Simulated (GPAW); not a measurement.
Records of electronic-structure calculations.

```
! title: Te K ELNES/XANES of zinc-blende (ZnTe)₁₋ₓ(CdTe)ₓ at x = 0.75 from DFT
! method: X-ray absorption from dipole matrix elements to empty bands, plane-wave PAW LDA (and 2 further levels or steps)
! program: GPAW 26.7.0
! settings of one run: absorber element Te, edge K, core hole XCH, cutoff 400 eV, 3×3×3 k-mesh, smearing width 0.04 eV, charge keyword -1 e, hole distance 9.032 Å, k mesh spectrum 3×3×3, empty bands 265, broadening Gaussian full width 9.89 eV, core width tabulated 9.89 eV
! cost: 6 runs, 32 min in all on 4 MPI ranks of Arm Neoverse V1, shared host (the runs of this entry)
! absorber and edge: Te K, atom 2 of the ground-state input (counted from 1)
! surroundings: 1 Zn at 2.65 Å and 3 Cd at 2.80 Å (distorted tetrahedral)
! highest intensity below 23 eV: 7.0 eV above the zero, height 1.13
CELL_PARAMETERS angstrom
0.00000 6.38675 6.38675
6.38675 0.00000 6.38675
6.38675 6.38675 0.00000
ATOMIC_POSITIONS crystal
Cd 0.99959 0.99932 0.99846
Te 0.11857 0.11903 0.13971
Zn 0.99989 0.00130 0.49959
Te 0.12074 0.12064 0.61955
Cd 0.99934 0.49865 0.00067
Te 0.12538 0.62370 0.12580
Cd 0.00025 0.50100 0.50274
Te 0.13391 0.63519 0.61720
Cd 0.49829 0.00023 0.99925
Te 0.62425 0.12484 0.12534
Cd 0.50150 0.99852 0.50180
Te 0.63428 0.13446 0.61659
Cd 0.50144 0.50066 0.99885
Te 0.61888 0.62017 0.14055
Zn 0.49915 0.49961 0.50029
Te 0.62031 0.61925 0.62023
```

[Logs are printed without paths, hosts, clocks, repeated set-up lines and the standing remarks that a program may print on its own settings, such as how far it seeks lower states.]

[Hosts, paths, dates, database ids (printed as entryN), source tags and the programs' standing remarks are cut or masked in the printed files.]

[Lists of maxima count a maximum above −3 eV only where it reaches 4 % of the highest in the window and stands out from its surroundings by 2 % of it (1.5 % where it reaches 55 %); shoulders and weaker maxima are passed over, and of the rest the first, up to two pre-edge ones and the few strongest are named.]
